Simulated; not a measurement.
# A defect in a wire: zigzag graphene nanoribbon (N = 4, H edges), Al in place of one edge or surface C, part 5 of 5

Wanted: the relaxed defect and the transmission past it, beside the channels of the perfect wire.

DFT PBE, plane waves, PAW; relaxation of a wire's period (the session's first sound run).

So far, conductance of the lead as this run defines it (G₀): step 3 (the wire at its relaxed period) 1.1e-4.

## (5) Transmission between the leads (continued)

Level of this step: DFT PBE, plane waves, PAW; transmission of a junction in a wire.

Projected DOS an atom over height of the atomic layer and energy from the Fermi level.  broadened by a Gaussian of 0.15 eV, since few k-points sample the long cell.

Values in states/eV, 12 rows by 16 columns, each cell a mean:
```
0.042 0.031 0.058 0.043 0.052 0.061 0.078 0.060 0.056 0.034 0.053 0.042 0.033 0.042 0.025 0.038
0.042 0.040 0.039 0.046 0.037 0.049 0.060 0.053 0.039 0.036 0.048 0.034 0.042 0.034 0.039 0.033
0.050 0.102 0.059 0.079 0.066 0.064 0.078 0.061 0.075 0.062 0.082 0.074 0.076 0.093 0.064 0.111
0.037 0.082 0.047 0.061 0.050 0.049 0.053 0.048 0.057 0.048 0.062 0.060 0.059 0.079 0.047 0.095
0.050 0.085 0.049 0.068 0.053 0.052 0.061 0.053 0.055 0.057 0.065 0.062 0.068 0.071 0.065 0.082
0.049 0.026 0.045 0.040 0.029 0.046 0.035 0.052 0.033 0.029 0.048 0.032 0.039 0.045 0.026 0.039
0.048 0.060 0.076 0.062 0.076 0.158 0.112 0.158 0.077 0.067 0.063 0.073 0.052 0.053 0.061 0.056
0.147 0.133 0.140 0.150 0.172 0.312 0.226 0.370 0.171 0.184 0.134 0.148 0.145 0.120 0.141 0.108
0.215 0.134 0.182 0.185 0.189 0.216 0.142 0.282 0.161 0.238 0.155 0.163 0.172 0.157 0.205 0.133
0.234 0.165 0.221 0.206 0.205 0.231 0.191 0.259 0.179 0.231 0.203 0.205 0.203 0.188 0.214 0.166
0.266 0.217 0.244 0.206 0.214 0.287 0.280 0.311 0.175 0.213 0.196 0.238 0.238 0.222 0.293 0.212
0.309 0.239 0.248 0.220 0.241 0.301 0.315 0.345 0.222 0.257 0.213 0.259 0.280 0.240 0.253 0.199
```
Columns: height of the atomic layer (Å) from 1.23 to 22.2; rows upwards: energy from the Fermi level (eV) from -3.98 to 1.47.

Spin density in the ca plane at fractional y = 0.518, with atoms of H and C within 0.2 Å of it.

Ten even steps from '0' (-0.11 e/Å³) to '9' (0.07 e/Å³), each cell a mean:
```
55555555555555555555555555555555555555555555
55555555555555555555555555555555555555555555
55555555555555555555555555555555555555555555
55555555555555555555555555555555555555555555
55566555556655556665555665555566555566655556
55555555555555555555555555555555555555555555
66521566551356654045665205565512566540356653
76655567655566765556766555676555667654567765
66555566655556665556665555666555566655556655
45555554555555455555455555545555544555554455
55566555566655556665555666555666555566655556
55566555566655556655555665555566555556655556
55555555555555555555555555555555555555555555
66555566654456765555665555666555566655556655
66555567665567765556665555666555566655556655
55555555555555555555555555555555555555555555
55566555555555556665555666555677554568654457
55566655555555566665555676555687655579765567
55555555555555555555555555555555555555555555
55555555555555555555555555555555555555555555
55555555555555555555555555555555555555555555
55555555555555555555555555555555555555555555
55555555555555555555555555555555555555555555
55555555555555555555555555555555555555555555
```
Columns run along c (16.0 Å, from fractional 0.28 to 1.00 of the cell), rows up along a (16.2 Å). Atoms in or near the plane, at fractional coordinates: H at (0.00, 0.21), C at (0.00, 0.28), C at (0.00, 0.46), C at (0.00, 0.54), C at (0.00, 0.72), H at (0.00, 0.79), H at (0.33, 0.21), C at (0.33, 0.28), C at (0.33, 0.45), C at (0.33, 0.54), C at (0.33, 0.72), H at (0.33, 0.78), C at (0.39, 0.41), C at (0.39, 0.59) and more.

Electrostatic potential energy in the ca plane at fractional y = 0.518, with atoms of H and C within 0.2 Å of it. With pseudopotentials it is smooth inside the atoms' cores, unlike the true potential.

Ten even steps from '0' (-68 eV) to '9' (3 eV), each cell a mean:
```
99999999999999999999999999999999999999999999
99999999999999999999999999999999999999999999
99999999999999999999999999999999999999999999
99999999999999999999999999999999999999999999
69999977999997799999789999868999977999997799
58999855899985689998569999747999965899985589
04777600577740167773017777203777610477750057
56301666620366661046565005656401665630266662
98746899864689985479997447999745899864689986
88402788730378872048886115888401688730278872
04645511554641265463026446314644610454551155
36899744799964479986348998535899843689974479
15888622688851278884137998535899732588862268
35423633541453463255246336536755743541353363
98524899842589973268986337999866899852489984
98534899852589974368997458999999999852379984
35413633531453462145355248999999987751353363
15888622688851278883138999989999987899862268
48999955899985699997489999989999999999985589
89999988999998899999899999999999999999998899
99999999999999999999999999999999999999999999
99999999999999999999999999999999999999999999
99999999999999999999999999999999999999999999
99999999999999999999999999999999999999999999
```
Columns run along c (16.0 Å, from fractional 0.00 to 0.72 of the cell; values clipped at the 3rd and 97th percentile), rows up along a (16.2 Å). Atoms in or near the plane, at fractional coordinates: C at (0.06, 0.32), C at (0.06, 0.41), C at (0.06, 0.59), C at (0.06, 0.68), H at (0.11, 0.21), C at (0.11, 0.28), C at (0.11, 0.46), C at (0.11, 0.54), C at (0.11, 0.72), H at (0.11, 0.79), C at (0.17, 0.32), C at (0.17, 0.41), C at (0.17, 0.59), C at (0.17, 0.68) and more.

ELF of down spins in the ca plane at fractional y = 0.518, with atoms of H and C within 0.2 Å of it. It is the smooth field of the valence electrons, not physical close to the nuclei.

Ten even steps from '0' (0.00 × 1e-1) to '9' (9.96 × 1e-1), each cell a mean:
```
00000000000000000000000000000000000000000000
00000000000000000000000000000000000000000000
00012000001100001210000120000022000012100001
00488600168730037872004886101688400278730038
01899930499981069995018999303999810599960179
02699820389961158984016998303799610489851169
45633664662475465257457426646633754652575574
25755852674683377477247647625755842774773376
87411477631157762126775113787311477620267751
34643653553464365356346436535644643653563464
46843874783586586268568538747834865872685685
12566621366652146664125666313666521366641246
23554642366652255455335546424645633554553355
36854874785686687478458648737845854874784586
56522565653356663236555324656422555642365553
56522567741026652136555324656422566642366653
36855864784246666578458648736856853884784586
34644655785245456665346546535645643564663465
03899711232111125762017999303899820599961179
03999710023320002551017999303999810599960179
00465100146641000110003674000477300158620026
00000000146631000000000010000011000001000000
00000000012110000000000000000000000000000000
00000000000000000000000000000000000000000000
```
Columns run along c (16.0 Å, from fractional 0.28 to 1.00 of the cell), rows up along a (16.2 Å). Atoms in or near the plane, at fractional coordinates: H at (0.00, 0.21), C at (0.00, 0.28), C at (0.00, 0.46), C at (0.00, 0.54), C at (0.00, 0.72), H at (0.00, 0.79), H at (0.33, 0.21), C at (0.33, 0.28), C at (0.33, 0.45), C at (0.33, 0.54), C at (0.33, 0.72), H at (0.33, 0.78), C at (0.39, 0.41), C at (0.39, 0.59) and more.

The conductance is 8.2e-5 G₀, with 0 spin-up and 0 spin-down channels open in the lead. The lead's Hamiltonian steps by 26.4 meV, which the program calls too much for a lead. The largest term of the program's error estimate is 183 %, from the steps of its leads' Hamiltonians or their offsets.

## (6) What came out

```yaml
conductance_of_the_perfect_wire: 1.1e-4 G₀
conductance_al_in_place_of_one_edge_or_surface_c: 8.2e-5 G₀ (one error term of 183 %, so a rough value at best)
```

What this shows: Summed over the computed window, 67 % of the lead's open channels pass the defect; the conductance at 300 K is 8.2e-5 G₀. Transport is coherent and elastic here: the atoms are frozen, so scattering by vibrations plays no part. With Al in place of one edge or surface C several atoms of the wire itself moved far in the relaxation, so the changed stretch between the held leads may scatter as well as the defect. The free region is short: held atoms still bear up to 2.0 eV/Å after a relaxation. No search over magnetic orders was made; another may lie lower. In 1 run the program finds the step of the lead's Hamiltonian too large, so longer leads may change the transmission. One term of the program's error estimate for a conductance, of a junction or of the perfect wire, reaches 183 % in this session. A cutoff under the files' recommended one was taken to save time; its effect on T(E) was not tested here.

Wall times in the study that this comes from, which may hold more runs than are used here (PBE, spin-polarised), all on 8 threads of Arm Neoverse V2, shared host:

| run | formula | atoms | k-mesh | cutoff | wall time |
| --- | --- | --- | --- | --- | --- |
| cell relaxation | HC4 | 10 | 1×1×33 | 420 eV | 19 s |
| SCF and transmission | HC4 | 10 | 1×1×33 | 350 eV | 15 min |
| relaxation of atoms | AlH18C71 | 90 | 1×1×2 | 350 eV | 6.9 min |
| SCF, transmission and DOS | AlH18C71 | 90 | 1×1×4 | 350 eV | 67 min |

[Logs are printed without paths, hosts, clocks, repeated set-up lines and the standing remarks that a program may print on its own settings, such as how far it seeks lower states.]

[Hosts, paths, dates, database ids (printed as entryN), source tags and the programs' standing remarks are cut or masked in the printed files.]
